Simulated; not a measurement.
# A ladder of settings on twisted graphene double bilayer, 21.79° (56 atoms), part 2 of 2

One fixed geometry of twisted graphene double bilayer, 21.79° (56 atoms) is solved on a ladder of settings.

Kohn-Sham DFT, PBE+D3(BJ), PAW (set soft_2), plane waves.

The cell: 56 C. The cell is under 6 Å thick along two periodic directions.

So far. Step 6 (K-mesh 4×4×1): Forces differ from the reference by 14 meV/Å r.m.s.; the energy by -10 meV/atom. It took 33 s and 8 cycles; the reference's time can't be set against it, since the two runs asked for unlike analyses. Step 7 (Other settings): Forces differ from the reference by 0.035 meV/Å r.m.s.; the energy by +0.20 meV/atom. It took 34 s and 40 cycles; the reference's time can't be set against it, since the two runs asked for unlike analyses.

## (9) What the reference run shows

The comparisons rest on this run, so its electronic structure is set out here.

Length of the force by element:

```
element  coordination  atoms  mean length of the force (eV/Å)  spread  least    most
      C           all     56                           0.0396  0.0171  0.007  0.0713
```

Intrinsic-atomic-orbital charges by element:

```
element  coordination  atoms  mean charge (e)  spread    least    most
      C           all     56                0  0.0013  -0.0025  0.0016
```

By region:

```
 region  atoms  mean length of the force (eV/Å)  net charge (e)
layer 1     14                            0.036            0.01
layer 2     14                            0.043           -0.01
layer 3     14                            0.042           -0.01
layer 4     14                            0.037            0.01
```

Density of states as counts of states in windows of 1 eV (from the Fermi level), total and the larger projections:

```
from (eV)  to (eV)  total   C p  layer 4  layer 1  layer 3  layer 2  C s
      -14      -13    4.3   2.0      1.0      1.0      1.1      1.1  2.3
      -13      -12   14.7   9.6      3.7      3.7      3.6      3.6  5.0
      -12      -11    6.7   4.5      1.7      1.7      1.6      1.6  2.1
      -11      -10    9.4   7.0      2.3      2.3      2.3      2.3  2.3
      -10       -9   12.6  10.1      3.1      3.1      3.1      3.1  2.3
       -9       -8   10.3   8.6      2.4      2.4      2.7      2.7  1.6
       -8       -7   16.2  14.6      4.2      4.2      3.8      3.8  1.4
       -7       -6   27.9  26.3      6.9      6.9      7.0      7.0  1.4
       -6       -5   17.8  17.5      4.0      4.0      4.8      4.8  0.2
       -5       -4   18.6  18.1      5.2      5.2      4.1      4.1  0.4
       -4       -3   14.9  14.8      3.3      3.3      4.1      4.1  0.0
       -3       -2   11.9  11.9      3.2      3.2      2.7      2.7  0.0
       -2       -1    7.0   6.9      1.6      1.6      1.8      1.8  0.0
       -1        0    1.7   1.7      0.4      0.4      0.4      0.4  0.0
        0        1    1.9   1.9      0.5      0.5      0.5      0.5  0.0
        1        2    7.2   7.0      1.9      1.8      1.6      1.6  0.0
        2        3   14.1  13.6      3.3      3.3      3.5      3.5  0.0
        3        4    3.6   2.4      0.6      0.6      0.6      0.6  0.0
        4        5    8.7   5.7      1.5      1.5      1.4      1.4  0.0
```

Between -20 and -14 eV lie 50 more states.

The levels nearest the highest filled one (over half full), pooled over k-points and spins:

```
level less the highest filled one (eV)  occupation
                                 -1.57           2
                                 -1.33           2
                                -0.311           2
                                -0.311           2
                                     0        1.04
                                     0        1.04
                                0.0016       0.963
                                0.0016       0.963
                                 0.330           0
                                 0.330           0
                                  1.30           0
                                  1.44           0
```

Planar average of the electrostatic potential energy along the normal, with the Fermi level as zero, after a running mean with a triangular window 4 Å wide at its base:

```
height (Å)  potential energy (eV)
       0.0                   4.25
       0.7                   4.25
       1.3                   4.25
       2.1                   4.25
       2.7                   4.25
       3.4                   4.25
       4.2                   4.16
       4.8                   3.48
       5.5                  -0.30
       6.1                  -4.59
       6.8                  -8.85
       7.6                  -7.10
       8.2                  -3.70
       8.9                  -2.71
       9.5                  -5.21
      10.3                  -8.94
      11.0                  -6.81
      11.6                  -3.52
      12.3                  -2.85
      12.9                  -5.54
      13.7                  -9.02
      14.4                  -6.49
      15.0                  -3.29
      15.8                  -2.94
      16.4                  -5.83
      17.1                  -9.08
      17.8                  -6.06
      18.4                  -1.78
      19.2                   2.79
      19.8                   4.05
      20.5                   4.24
      21.3                   4.25
      21.9                   4.25
      22.6                   4.25
      23.2                   4.25
      23.9                   4.25
```

Valence density in the ca plane at fractional y = 0.048, with atoms of C within 0.2 Å of it. It is the smooth field of the valence electrons, not physical close to the nuclei.

Ten even steps from '0' (0.0 e/Å³) to '9' (1.9 e/Å³), each cell a mean:
```
01221000013795200001222100001476200000000000
12563100002453100002464200000122100000000000
14895100001222000003797300000010000000000000
13663100001232000003797300000010000000000000
01332000002453100002696200000232100000000000
01221000003795200002696200001476200000000000
02332000002685100002697300002698310000000000
13674100001332100002697200001586310000000000
14895100000111000001464200001365200000000000
14885100000111000001232100001355200000000000
13884100001232100001222100001476200000000000
14895100002675100001343100002597310000000000
14895200013796200002586200001476200000000000
14885100013796200002696200001354200000000000
02442100003795200001353100001365200000000000
01111000013795200000111000002586310000000000
00110000013796200000111000002698310000000000
```
Columns run along c (16.0 Å, from fractional 0.25 to 0.92 of the cell), rows up along a (6.5 Å). Atoms in or near the plane, at fractional coordinates: C at (0.29, 0.24), C at (0.43, 0.24), C at (0.57, 0.81).

ELF in the ca plane at fractional y = 0.048, with atoms of C within 0.2 Å of it. It is the smooth field of the valence electrons, not physical close to the nuclei.

Values, 9 rows by 16 columns, each cell a mean:
```
0.43 0.51 0.10 0.41 0.75 0.39 0.12 0.45 0.37 0.06 0.43 0.51 0.19 0.01 0.00 0.00
0.69 0.76 0.20 0.18 0.42 0.17 0.25 0.41 0.52 0.08 0.06 0.07 0.02 0.00 0.00 0.00
0.35 0.41 0.08 0.36 0.64 0.33 0.24 0.79 0.68 0.09 0.36 0.44 0.15 0.01 0.00 0.00
0.47 0.55 0.11 0.41 0.79 0.38 0.24 0.55 0.57 0.12 0.57 0.55 0.33 0.02 0.00 0.00
0.63 0.62 0.22 0.09 0.20 0.08 0.18 0.68 0.55 0.08 0.55 0.67 0.23 0.01 0.00 0.00
0.69 0.75 0.21 0.19 0.40 0.18 0.08 0.37 0.28 0.07 0.60 0.70 0.27 0.01 0.00 0.00
0.56 0.48 0.22 0.44 0.36 0.42 0.19 0.69 0.58 0.10 0.63 0.74 0.28 0.01 0.00 0.00
0.50 0.52 0.15 0.48 0.76 0.45 0.17 0.69 0.56 0.08 0.53 0.65 0.22 0.01 0.00 0.00
0.12 0.15 0.03 0.47 0.56 0.45 0.03 0.15 0.11 0.07 0.57 0.56 0.32 0.02 0.00 0.00
```
Columns run along c (16.0 Å, from fractional 0.25 to 0.92 of the cell), rows up along a (6.5 Å). Atoms in or near the plane, at fractional coordinates: C at (0.29, 0.24), C at (0.43, 0.24), C at (0.57, 0.81).

Intrinsic-atomic-orbital charges run from -0.00 to +0.00 e. Within 0.4 eV of the Fermi level the largest share is C p (100 % of the projected weight). The potential stands 4.25 eV above the Fermi level over the upper face and 4.25 eV under the lower one, a reading of the work function, with no dipole correction.

## (10) Local order

Bonds and neighbours are counted at the geometry of the runs.

Normalised to the volume that the atoms fill. Pair distribution function in bins of 0.2 Å:

```
r (Å)  total
 1.40   4.67
 1.60   0.00
 1.80   0.00
 2.00   0.00
 2.20   0.00
 2.40   3.10
 2.60   0.00
 2.80   1.19
 3.00   0.00
 3.20   0.00
 3.40   0.29
 3.60   1.28
 3.80   1.56
 4.00   0.12
 4.20   1.71
 4.40   0.92
 4.60   0.22
 4.80   0.15
 5.00   2.04
 5.20   0.85
 5.40   0.47
 5.60   0.42
 5.80   0.16
 6.00   0.30
 6.20   1.45
 6.40   0.07
 6.60   1.35
 6.80   0.29
```

Bonds by pair of elements; cutoffs follow the first minimum of g(r), held within bounds set by covalent radii, and pairs that aren't listed don't count as bonded:

```
pair A-B  cutoff (Å)  bonds  mean length (Å)  spread (Å)  shortest (Å)  B about A  A about B
     C-C        1.82     84             1.42           0          1.42          3          3
```

How many atoms have how many bonded neighbours:

```
element  mean   3
      C     3  56
```

By these cutoffs all C atoms have 3 bonded neighbours.

Local excerpt of 10 atoms (numbers count through the whole input) about C19, which bears the longest force; x, y, z are measured from there.

```
atom      x      y     z  distance (Å)  bonds  intrinsic-atomic-orbital charge (e)      Fx      Fy  Fz (eV/Å)
 C19   0.00   0.00  0.00          0.00      3                                 0.00   0.000   0.000     -0.071
 C22   0.46   1.34  0.00          1.42      3                                 0.00  -0.012   0.000      0.011
 C16  -1.39  -0.27  0.00          1.42      3                                 0.00   0.006  -0.011      0.011
 C20   0.93  -1.07  0.00          1.42      3                                 0.00   0.006   0.010      0.011
 C15  -2.32   0.81  0.00          2.46      3                                 0.00  -0.019  -0.013     -0.062
 C27  -1.86  -1.61  0.00          2.46      3                                 0.00   0.000   0.011     -0.059
 C25   1.86   1.61  0.00          2.46      3                                 0.00  -0.002   0.023     -0.062
 C21  -0.46   2.42  0.00          2.46      3                                 0.00   0.009  -0.006     -0.059
 C17   0.46  -2.42  0.00          2.46      3                                 0.00   0.021  -0.010     -0.062
 C23   2.32  -0.81  0.00          2.46      3                                 0.00  -0.010  -0.005     -0.059
```

The column of bonds counts only the pairs C-C within 1.82 Å; other neighbours, such as metal atoms beside each other in a compound, aren't counted, and periodic images can show an atom twice.

## (11) Summary of results

```json
{"free energy per atom": "-251.0600 eV/atom", "r.m.s. force component": "0.02493 eV/Å", "potential in mid-vacuum, over the Fermi level": "4.254 eV", "wall time of the 6 DFT runs": "3 min"}
```

What this shows: Among the changes of functional, dispersion, potentials or spin set against this reference, functional BLYP+D3(BJ) moves the forces most, by 9.3 meV/Å r.m.s. Among numerical settings the force difference runs from 0.035 meV/Å (scf.initial_density.chi_scale = 0.3, scf.occupations.method = "methfessel_paxton" and scf.occupations.width = 0.005) to 14 meV/Å (k-mesh 4×4×1).

In the run with isolated slab (cell lengthened by the program): the potential stands 4.25 eV above the Fermi level over the upper face and 4.25 eV under the lower one, a reading of the work function. In the reference run: no gap is quoted, since levels at the Fermi energy are partly filled. The potential stands 4.25 eV above the Fermi level over the upper face and 4.25 eV under the lower one, a reading of the work function, with no dipole correction. Counting bonds as in the table, all C atoms have 3 bonded neighbours.

Measured cost of this study's runs, whether or not they are used above (SCF and DOS, C, 56 atoms, cutoff 420 eV), all on 4 threads of Arm Neoverse V2, shared host:

| level | k-mesh | runs | wall time |
| --- | --- | --- | --- |
| PBE+D3(BJ) | 3×3×1 | 3 | 22 to 49 s each |
| PBEsol+D3(BJ) | 3×3×1 | 1 | 20 s |
| BLYP+D3(BJ) | 3×3×1 | 1 | 22 s |
| PBE+D3(BJ) | 4×4×1 | 1 | 33 s |

[Logs are printed without paths, hosts, clocks, repeated set-up lines and the standing remarks that a program may print on its own settings, such as how far it seeks lower states.]

[Hosts, paths, dates, database ids (printed as entryN), source tags and the programs' standing remarks are cut or masked in the printed files.]
